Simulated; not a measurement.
## linear Rh chain, moments started antiparallel: one chain at several levels of theory

Aim: how far do the period, the moment and the conductance of the linear Rh chain, moments started antiparallel depend on the functional, the datasets and spin-orbit coupling, and at what cost?

Calculated with an electronic-structure code; DFT PBE, plane waves, PAW; relaxation of a chain's period, in the first sound run; inputs show where later runs differ.

Most raw output is cut from this account.

## (1) Set-up

The cell holds 2 atoms: 2 Rh. Its edges and angles: a = 7.500 Å, b = 7.500 Å, c = 5.396 Å, α = 90.0°, β = 90.0°, γ = 90.0°. Vacuum lies along a and b. The structure's axis is c.

## (2) Relaxation of atoms and period, level PBE, cutoff 420 eV

Band widths follow the bond lengths, so the chain is relaxed first. The atoms and the third cell vector are free; the box across stays fixed as vacuum. Moments are seeded so that a magnetic state can form if it lies lower. A Fermi-Dirac smearing is set since the result may be a metal. The pressure printed is a third of the stress's trace over the whole box, vacuum included; only the stress along the axis is relaxed.

File input.yaml:

```yaml
crystal:
  lattice:
    - [7.5, 0.0, 0.0]
    - [0.0, 7.5, 0.0]
    - [0.0, 0.0, 5.396]
  atoms:
    - { symbol: Rh, position: [0.5, 0.5, 0.0], spin: 1.0 }
    - { symbol: Rh, position: [0.5, 0.5, 0.5], spin: -1.0 }
magnetization:
  spin_polarized: true
kpoints:
  mp_grid: { grid: [1, 1, 15] }
scf:
  occupations: { method: fermi_dirac, width: 0.05 }
hamiltonian:
  xc: pbe
relax:
  cell: { fix: [a, b, alpha, beta, gamma] }
  max_steps: 60
```

Launch:

```
dft run input.yaml --threads 4 --pin off --max-ram 8192MiB --backend cpu --events-out ev --progress --plain --runs-dir out
```

Elapsed: 17 s, on 4 threads of Intel Xeon 6975P-C (Granite Rapids), shared host; peak memory 0.65 GiB.

Step by step:

```tsv
step	energy less that of the first step (eV)	largest force component (eV/Å)	pressure (GPa)	volume (Å³)
1	0.0000	0.0000	-2.14	303.53
2	-0.5991	0.0000	-2.27	288.73
3	-1.1609	0.0000	-1.89	273.93
4	-1.5395	0.0000	-0.89	259.13
5	-1.5613	0.0000	0.63	247.55
6	-1.5927	0.0000	-0.09	252.31
7*	-1.5861	0.0000	-0.09	252.31
```

Relaxation steps marked * repeat the geometry before them on a plane-wave basis chosen anew for their cell, so energy and pressure can jump there.

Forces are held to the 16 operations that the run works with; a distortion that breaks them can't arise in this run.

```tsv
cell as run	before	after	change
c (Å)	5.396	4.485	-16.9 %
```

Final coordinates:

```cif
data_structure
_symmetry_space_group_name_H-M 'P 1'
_symmetry_Int_Tables_number 1
_cell_length_a 7.5000
_cell_length_b 7.5000
_cell_length_c 4.4854
_cell_angle_alpha 90.000
_cell_angle_beta 90.000
_cell_angle_gamma 90.000
_cell_volume 252.31
loop_
_atom_site_label
_atom_site_type_symbol
_atom_site_fract_x
_atom_site_fract_y
_atom_site_fract_z
_atom_site_occupancy
Rh1 Rh 0.50000 0.50000 0.00000 1
Rh2 Rh 0.50000 0.50000 0.50000 1
```

This step gave:

```
energy at zero smearing    : -12799.3147 eV
cell length along the wire : 4.485 Å
```

The cell's length comes to 4.485 Å with no moment. The two atoms stand evenly on a line, so the true period is half of it. That is -17 % against the start, more than a small adjustment.

## (3) The wire at its relaxed period, level PBE, cutoff 420 eV

This step: DFT PBE, plane waves, PAW; channels and complex bands of a perfect chain.

At the relaxed period the Bloch states of the perfect chain are found at each energy: those that move forward count the open channels, and those that decay describe how a disturbance dies away inside the wire itself. An energy step of 0.035 eV is under the 0.039 eV that the program asks for its thermal average at 300 K.

File input.yaml:

```yaml
crystal:
  lattice:
    - [7.5, 0.0, 0.0]
    - [0.0, 7.5, 0.0]
    - [0.0, 0.0, 4.4854266334]
  atoms:
    - { symbol: Rh, position: [0.5, 0.5, 0.0] }
    - { symbol: Rh, position: [0.5, 0.5, 0.5] }
kpoints:
  mp_grid: { grid: [1, 1, 18] }
  band_path: { path: ["Γ", Z], npoints: 60 }
scf:
  occupations: { method: fermi_dirac, width: 0.05 }
hamiltonian:
  xc: pbe
output:
  transmission:
    e_range: [-2, 2]
    de: 0.035
    kmesh: [1, 1]
    reduced_basis: true
    leads: [[0, 0]]
  dos: { projected: true, e_range: [-6, 4] }
  write_potential: true
  write_density: true
  volumetric_format: npy
  elf: true
```

Elapsed: 21 s, on 4 threads; peak memory 0.59 GiB; 42 s of CPU time.

This step gave:

```
energy at zero smearing                                  : -12799.3245 eV
channels at the energy nearest the Fermi level, one spin : 4
conductance of the lead as this run defines it           : 4.452 G₀
band gap                                                 : 0 eV
```

Table of open channels of the lead, one spin by energy, zero at the Fermi level:

```tsv
energy (eV)	open channels of the lead, one spin
-2.000	3
-1.790	3
-1.615	3
-1.405	3
-1.195	5
-0.985	6
-0.810	6
-0.600	6
-0.390	6
-0.215	6
-0.005	4
0.205	4
0.415	4
0.590	4
0.800	4
1.010	4
1.185	3
1.395	1
1.605	1
1.815	1
```

The slowest values at each energy, most degenerate partners merged, listed up to 1.5 1/Å. Im kz of the slowest decaying states against energy, zero at the Fermi level:

```tsv
energy (eV)	decay 1 (Å⁻¹)	decay 2 (Å⁻¹)	decay 3 (Å⁻¹)	decay 4 (Å⁻¹)
-2.000	0.558	0.625	0.630	1.34
-1.790	0.497	0.522	0.527	1.32
-1.615	0.410	0.416	0.439	1.31
-1.405	0.185	0.197	0.358	1.29
-1.195	0.251	1.26	1.29	1.43
-0.985	1.24	1.27	1.41	-
-0.810	1.22	1.25	1.39	-
-0.600	1.20	1.23	1.37	-
-0.390	1.18	1.21	1.35	-
-0.215	1.16	1.19	1.33	-
-0.005	0.119	0.120	1.14	1.16
0.205	0.344	0.344	1.11	1.14
0.415	0.458	0.459	1.09	1.11
0.590	0.529	0.529	1.07	1.09
0.800	0.596	0.597	1.05	1.07
1.010	0.652	0.652	1.02	1.04
1.185	0.0595	0.691	0.691	1.00
1.395	0.00554	0.183	0.732	0.733
1.605	0.103	0.249	0.768	0.768
1.815	0.138	0.300	0.800	0.800
```

Electronic bands along the path, in eV, zero at the Fermi level:

```tsv
point	band 13	band 14	band 15	band 16	band 17	band 18	band 19	band 20
Γ	-1.35	-0.99	-0.03	-0.03	1.16	1.39	1.39	3.22
halfway	-1.17	-0.59	-0.25	-0.24	0.02	0.02	0.34	3.58
Z	-1.98	-1.98	-0.73	-0.73	-0.73	-0.73	0.73	0.73
```

Electrostatic potential energy in the ca plane at fractional y = 0.500, with atoms of Rh within 0.2 Å of it. With pseudopotentials it is smooth inside the atoms' cores, unlike the true potential.

Values in eV, 23 rows by 14 columns, each cell a mean:
```
  3   3   3   3   3   3   3   3   3   3   3   3   3   3
  3   3   3   3   3   3   3   3   3   3   3   3   3   3
  3   3   3   3   3   3   3   3   3   3   3   3   3   3
  3   3   3   3   3   3   3   3   3   3   3   3   3   3
  3   3   3   3   3   3   3   3   3   3   3   3   3   3
  2   2   2   3   3   2   2   2   2   2   3   3   2   2
  1   1   1   2   2   1   1   1   1   2   2   2   1   1
 -4  -2  -1   0   0  -1  -3  -4  -2  -1   0   0  -1  -3
-23 -16  -7  -3  -4  -9 -19 -23 -16  -7  -3  -4 -10 -19
-66 -52 -25  -8 -12 -35 -60 -66 -52 -24  -9 -12 -35 -59
-84 -77 -45 -14 -22 -59 -82 -84 -77 -43 -15 -23 -59 -82
-84 -81 -50 -16 -25 -65 -84 -84 -81 -48 -17 -26 -65 -84
-77 -64 -33 -11 -16 -45 -72 -77 -64 -32 -11 -16 -46 -71
-40 -29 -13  -5  -7 -18 -35 -40 -29 -12  -5  -7 -19 -35
 -7  -5  -2  -1  -1  -3  -6  -7  -5  -2  -1  -1  -3  -6
  0   0   1   1   1   1   0   0   0   1   1   1   1   0
  2   2   2   2   2   2   2   2   2   2   2   2   2   2
  3   3   3   3   3   3   3   3   3   3   3   3   3   3
  3   3   3   3   3   3   3   3   3   3   3   3   3   3
  3   3   3   3   3   3   3   3   3   3   3   3   3   3
  3   3   3   3   3   3   3   3   3   3   3   3   3   3
  3   3   3   3   3   3   3   3   3   3   3   3   3   3
  3   3   3   3   3   3   3   3   3   3   3   3   3   3
```
Columns run along c (4.5 Å; values clipped at the 3rd and 97th percentile), rows up along a (7.5 Å). Atoms in or near the plane, at fractional coordinates: Rh at (0.00, 0.50), Rh at (0.50, 0.50).

Valence density in the ca plane at fractional y = 0.500, with atoms of Rh within 0.2 Å of it. It is the smooth field of the valence electrons, not physical close to the nuclei.

Ten steps, logarithmic in the rise over the least value, from '_' (0 e/Å³) to '@' (14 e/Å³), each cell a mean:
```
____________________________
____________________________
____________________________
____________________________
____________________________
____________________________
..____________..____________
::::........::::::........::
++==--::::--==++==--::::--==
%%##++----**##%%##++----**##
@@%%**==++##@@@@%%**==++##@@
@@@@**==++##@@@@%%**==++##@@
@@%%++--==**%%%%##++--==**%%
**++--::--==****++--::--==**
--::::....::----::::....::--
......____..........____....
____________________________
____________________________
____________________________
____________________________
____________________________
____________________________
____________________________
```
Columns run along c (4.5 Å), rows up along a (7.5 Å). Atoms in or near the plane, at fractional coordinates: Rh at (0.00, 0.50), Rh at (0.50, 0.50).

ELF in the ca plane at fractional y = 0.500, with atoms of Rh within 0.2 Å of it. It is the smooth field of the valence electrons, not physical close to the nuclei.

Values, 23 rows by 14 columns, each cell a mean:
```
0.02 0.02 0.01 0.01 0.01 0.01 0.02 0.02 0.02 0.01 0.01 0.01 0.01 0.02
0.04 0.03 0.02 0.02 0.02 0.03 0.03 0.04 0.03 0.02 0.02 0.02 0.03 0.03
0.06 0.05 0.04 0.04 0.04 0.05 0.05 0.06 0.05 0.04 0.04 0.04 0.05 0.05
0.08 0.08 0.07 0.07 0.07 0.08 0.08 0.08 0.08 0.07 0.07 0.07 0.08 0.08
0.12 0.11 0.11 0.11 0.11 0.11 0.11 0.12 0.11 0.11 0.11 0.11 0.11 0.11
0.15 0.15 0.15 0.15 0.15 0.15 0.15 0.15 0.15 0.15 0.15 0.15 0.15 0.15
0.18 0.18 0.18 0.21 0.20 0.18 0.18 0.18 0.18 0.19 0.21 0.20 0.18 0.18
0.24 0.22 0.21 0.24 0.23 0.21 0.23 0.24 0.21 0.21 0.23 0.22 0.21 0.22
0.44 0.35 0.24 0.25 0.24 0.27 0.40 0.44 0.35 0.24 0.25 0.24 0.27 0.39
0.69 0.59 0.37 0.26 0.28 0.46 0.65 0.68 0.59 0.37 0.26 0.28 0.46 0.64
0.77 0.71 0.50 0.27 0.33 0.60 0.75 0.77 0.72 0.49 0.28 0.34 0.60 0.75
0.78 0.74 0.54 0.28 0.35 0.64 0.77 0.78 0.74 0.52 0.29 0.35 0.63 0.77
0.73 0.65 0.43 0.26 0.30 0.52 0.70 0.73 0.65 0.42 0.27 0.30 0.52 0.69
0.56 0.45 0.29 0.26 0.25 0.34 0.51 0.56 0.45 0.29 0.26 0.25 0.34 0.51
0.29 0.25 0.22 0.24 0.23 0.22 0.27 0.29 0.24 0.22 0.24 0.23 0.22 0.26
0.20 0.19 0.19 0.22 0.21 0.19 0.19 0.20 0.19 0.20 0.22 0.21 0.19 0.19
0.16 0.16 0.17 0.18 0.17 0.16 0.16 0.16 0.16 0.17 0.18 0.17 0.16 0.16
0.13 0.13 0.13 0.13 0.13 0.13 0.13 0.13 0.13 0.13 0.13 0.13 0.13 0.13
0.10 0.09 0.09 0.08 0.08 0.09 0.09 0.10 0.09 0.09 0.08 0.08 0.09 0.09
0.07 0.06 0.06 0.05 0.05 0.06 0.06 0.07 0.06 0.06 0.05 0.05 0.06 0.06
0.04 0.04 0.03 0.03 0.03 0.03 0.04 0.04 0.04 0.03 0.03 0.03 0.03 0.04
0.02 0.02 0.02 0.01 0.01 0.02 0.02 0.02 0.02 0.02 0.01 0.01 0.02 0.02
0.02 0.01 0.01 0.01 0.01 0.01 0.02 0.02 0.01 0.01 0.01 0.01 0.01 0.01
```
Columns run along c (4.5 Å), rows up along a (7.5 Å). Atoms in or near the plane, at fractional coordinates: Rh at (0.00, 0.50), Rh at (0.50, 0.50).

By hand: the program gives 6.1323 × 10^14 S/m² over the cell's cross-section of 56.25 Å² = 5.625 × 10^-19 m², so one cell conducts 3.449 × 10^-4 S. Divided by G0 = 2e²/h = 7.748 × 10^-5 S this is 4.45 G0, a resistance of 2.90 kΩ.

At the computed energy nearest the Fermi level there are 4 channels a spin, and the thermal average gives 4.45 G₀.

## (4) Relaxation of atoms and period

This step: DFT RPBE, plane waves, PAW; relaxation of a chain's period.

The relaxation is repeated under another functional. RPBE strengthens the exchange enhancement and tends to longer, weaker bonds than PBE.

File input.yaml:

```yaml
crystal:
  lattice:
    - [7.5, 0.0, 0.0]
    - [0.0, 7.5, 0.0]
    - [0.0, 0.0, 5.396]
  atoms:
    - { symbol: Rh, position: [0.5, 0.5, 0.0], spin: 1.0 }
    - { symbol: Rh, position: [0.5, 0.5, 0.5], spin: -1.0 }
magnetization:
  spin_polarized: true
kpoints:
  mp_grid: { grid: [1, 1, 15] }
scf:
  occupations: { method: fermi_dirac, width: 0.05 }
hamiltonian:
  xc: rpbe
relax:
  cell: { fix: [a, b, alpha, beta, gamma] }
  max_steps: 60
```

Wall time 14 s (4 threads); peak memory 0.65 GiB.

The steps of the relaxation:

```tsv
step	energy less that of the first step (eV)	largest force component (eV/Å)	pressure (GPa)	volume (Å³)
1	0.0000	0.0000	-1.84	303.53
2	-0.5278	0.0000	-2.03	288.73
3	-1.0232	0.0000	-1.65	273.93
4	-1.3302	0.0000	-0.62	259.13
5	-1.3441	0.0000	0.27	251.70
6	-1.3537	0.0000	-0.10	254.50
7*	-1.3460	0.0000	-0.10	254.50
```

Relaxation steps marked * repeat the geometry before them on a plane-wave basis chosen anew for their cell, so energy and pressure can jump there.

Forces are held to the 16 operations that the run works with; a distortion that breaks them can't arise in this run.

```tsv
cell as run	before	after	change
c (Å)	5.396	4.524	-16.2 %
```

Final coordinates:

```
Rh
1.0
     7.50000    0.00000    0.00000
     0.00000    7.50000    0.00000
     0.00000    0.00000    4.52444
Rh
2
Direct
  0.50000 0.50000 0.00000
  0.50000 0.50000 0.50000
```

The cell's length comes to 4.524 Å, +0.9 % against the first run, with no moment. The two atoms stand evenly on a line, so the true period is half of it. That is -16 % against the start, more than a small adjustment.

## (5) Bands of the perfect wire, level RPBE, cutoff 420 eV

This step: DFT RPBE, plane waves, PAW; channels and complex bands of a perfect chain.

The channels are counted again under RPBE, at the period that it gave.

File input.yaml:

```yaml
crystal:
  lattice:
    - [7.5, 0.0, 0.0]
    - [0.0, 7.5, 0.0]
    - [0.0, 0.0, 4.5244350395]
  atoms:
    - { symbol: Rh, position: [0.5, 0.5, 0.0] }
    - { symbol: Rh, position: [0.5, 0.5, 0.5] }
kpoints:
  mp_grid: { grid: [1, 1, 18] }
  band_path: { path: ["Γ", Z], npoints: 60 }
scf:
  occupations: { method: fermi_dirac, width: 0.05 }
hamiltonian:
  xc: rpbe
output:
  transmission:
    e_range: [-2, 2]
    de: 0.035
    kmesh: [1, 1]
    reduced_basis: true
    leads: [[0, 0]]
  dos: { projected: true, e_range: [-6, 4] }
```

Run time: 19 s. Hardware: 4 threads; peak memory 0.59 GiB.

Table of open channels of the lead, one spin by energy, zero at the Fermi level:

```tsv
energy (eV)	open channels of the lead, one spin
-2.000	3
-1.895	3
-1.790	3
-1.685	3
-1.615	3
-1.510	3
-1.405	3
-1.300	4
-1.195	5
-1.090	5
-0.985	5
-0.915	6
-0.810	6
-0.705	6
-0.600	6
-0.495	6
-0.390	6
-0.285	6
-0.215	6
-0.110	6
-0.005	4
0.100	4
0.205	4
0.310	4
0.415	4
0.485	4
0.590	4
0.695	4
0.800	4
0.905	4
1.010	4
1.115	3
1.185	3
1.290	3
1.395	1
1.500	1
1.605	1
1.710	1
1.815	1
1.885	1
```

At the computed energy nearest the Fermi level there are 4 channels a spin, and the thermal average gives 4.35 G₀.

Between step 3 and this run (RPBE and another cell) the value for the conductance of the lead as this run defines it moves from 4.45 G₀ to 4.35 G₀ (-2 %).

## (6) Relaxation of atoms and period

This step: DFT LDA, plane waves, PAW; relaxation of a chain's period.

The relaxation is repeated under another functional. LDA has no gradient terms and tends to overbind, so it marks the short end of the likely bond lengths.

File input.yaml:

```yaml
crystal:
  lattice:
    - [7.5, 0.0, 0.0]
    - [0.0, 7.5, 0.0]
    - [0.0, 0.0, 5.396]
  atoms:
    - { symbol: Rh, position: [0.5, 0.5, 0.0], spin: 1.0 }
    - { symbol: Rh, position: [0.5, 0.5, 0.5], spin: -1.0 }
magnetization:
  spin_polarized: true
kpoints:
  mp_grid: { grid: [1, 1, 15] }
scf:
  occupations: { method: fermi_dirac, width: 0.05 }
hamiltonian:
  xc: lda
relax:
  cell: { fix: [a, b, alpha, beta, gamma] }
  max_steps: 60
```

Wall time 12 s (4 threads); peak memory 0.59 GiB; 21 s of CPU time.

The steps of the relaxation:

```tsv
step	energy less that of the first step (eV)	largest force component (eV/Å)	pressure (GPa)	volume (Å³)
1	0.0000	0.0000	-2.77	303.53
2	-0.7635	0.0000	-2.84	288.73
3	-1.4963	0.0000	-2.56	273.93
4	-2.0755	0.0000	-1.68	259.13
5	-2.2750	0.0000	0.27	244.34
6	-2.2821	0.0000	-0.10	246.44
7*	-2.2790	0.0000	-0.10	246.44
```

Relaxation steps marked * repeat the geometry before them on a plane-wave basis chosen anew for their cell, so energy and pressure can jump there.

The run keeps the 16 symmetry operations that it works with, so distortions that break them were not tested.

```tsv
cell as run	before	after	change
c (Å)	5.396	4.381	-18.8 %
```

Final coordinates:

```cif
data_structure
_symmetry_space_group_name_H-M 'P 1'
_symmetry_Int_Tables_number 1
_cell_length_a 7.5000
_cell_length_b 7.5000
_cell_length_c 4.3812
_cell_angle_alpha 90.000
_cell_angle_beta 90.000
_cell_angle_gamma 90.000
_cell_volume 246.44
loop_
_atom_site_label
_atom_site_type_symbol
_atom_site_fract_x
_atom_site_fract_y
_atom_site_fract_z
_atom_site_occupancy
Rh1 Rh 0.50000 0.50000 0.00000 1
Rh2 Rh 0.50000 0.50000 0.50000 1
```

The cell's length comes to 4.381 Å, -2.3 % against the first run, with no moment. The two atoms stand evenly on a line, so the true period is half of it. That is -19 % against the start, more than a small adjustment.

The cell shrank by 18.8 % in its periodic edges.

## (7) The wire at its relaxed period, level LDA, cutoff 420 eV

This step: DFT LDA, plane waves, PAW; channels and complex bands of a perfect chain.

The channels are counted again under LDA, at the period that it gave.

File input.yaml:

```yaml
crystal:
  lattice:
    - [7.5, 0.0, 0.0]
    - [0.0, 7.5, 0.0]
    - [0.0, 0.0, 4.3812409675]
  atoms:
    - { symbol: Rh, position: [0.5, 0.5, 0.0] }
    - { symbol: Rh, position: [0.5, 0.5, 0.5] }
kpoints:
  mp_grid: { grid: [1, 1, 19] }
  band_path: { path: ["Γ", Z], npoints: 60 }
scf:
  occupations: { method: fermi_dirac, width: 0.05 }
hamiltonian:
  xc: lda
output:
  transmission:
    e_range: [-2, 2]
    de: 0.035
    kmesh: [1, 1]
    reduced_basis: true
    leads: [[0, 0]]
  dos: { projected: true, e_range: [-6, 4] }
```

Wall time 15 s (4 threads); peak memory 0.56 GiB; 29 s of CPU time.

At the computed energy nearest the Fermi level there are 4 channels a spin, and the thermal average gives 4.78 G₀.

## (8) Relaxing the period, cutoff 500 eV

This step: DFT r2SCAN, plane waves, PAW; relaxation of a chain's period.

The relaxation is repeated under another functional. r2SCAN also reads the kinetic-energy density; it often gives larger moments and wider gaps than PBE, at a higher cost. Against the first PBE run of this kind, the cutoff is 500 eV against 420.

File input.yaml:

```yaml
crystal:
  lattice:
    - [7.5, 0.0, 0.0]
    - [0.0, 7.5, 0.0]
    - [0.0, 0.0, 5.396]
  atoms:
    - { symbol: Rh, position: [0.5, 0.5, 0.0], spin: 1.0 }
    - { symbol: Rh, position: [0.5, 0.5, 0.5], spin: -1.0 }
magnetization:
  spin_polarized: true
kpoints:
  mp_grid: { grid: [1, 1, 15] }
scf:
  occupations: { method: fermi_dirac, width: 0.05 }
hamiltonian:
  xc: r2scan
relax:
  cell: { fix: [a, b, alpha, beta, gamma] }
  max_steps: 60
```

Wall time 64 s (4 threads); peak memory 1.2 GiB.

Relaxation path:

```tsv
step	energy less that of the first step (eV)	largest force component (eV/Å)	pressure (GPa)	volume (Å³)
1	0.0000	0.0000	-0.89	303.53
2	-0.1948	0.0000	-0.76	289.33
3	-0.3495	0.0000	-0.49	274.54
4	-0.9119	0.0000	-1.39	259.74
5	-1.0302	0.0000	0.57	244.94
6	-1.0526	0.0000	-0.26	249.99
7	-1.0541	0.0000	-0.09	248.90
8*	-1.0512	0.0000	-0.10	248.90
```

Relaxation steps marked * repeat the geometry before them on a plane-wave basis chosen anew for their cell, so energy and pressure can jump there.

The run keeps the 16 symmetry operations that it works with, so distortions that break them were not tested.

```tsv
cell as run	before	after	change
c (Å)	5.396	4.425	-18.0 %
```

The relaxed structure:

```xyz
2
Lattice="7.5000 0.0000 0.0000 0.0000 7.5000 0.0000 0.0000 0.0000 4.4249" Properties=species:S:1:pos:R:3
Rh    3.7500    3.7500    0.0000
Rh    3.7500    3.7500    2.2124
```

The cell's length comes to 4.425 Å, -1.3 % against the first run, with no moment. The two atoms stand evenly on a line, so the true period is half of it. That is -18 % against the start, more than a small adjustment.

The cell shrank by 18.0 % in its periodic edges.

(Continued in part 2 of 2.)

[Logs are printed without paths, hosts, clocks, repeated set-up lines and the standing remarks that a program may print on its own settings, such as how far it seeks lower states.]

[Hosts, paths, dates, database ids (printed as entryN), source tags and the programs' standing remarks are cut or masked in the printed files.]
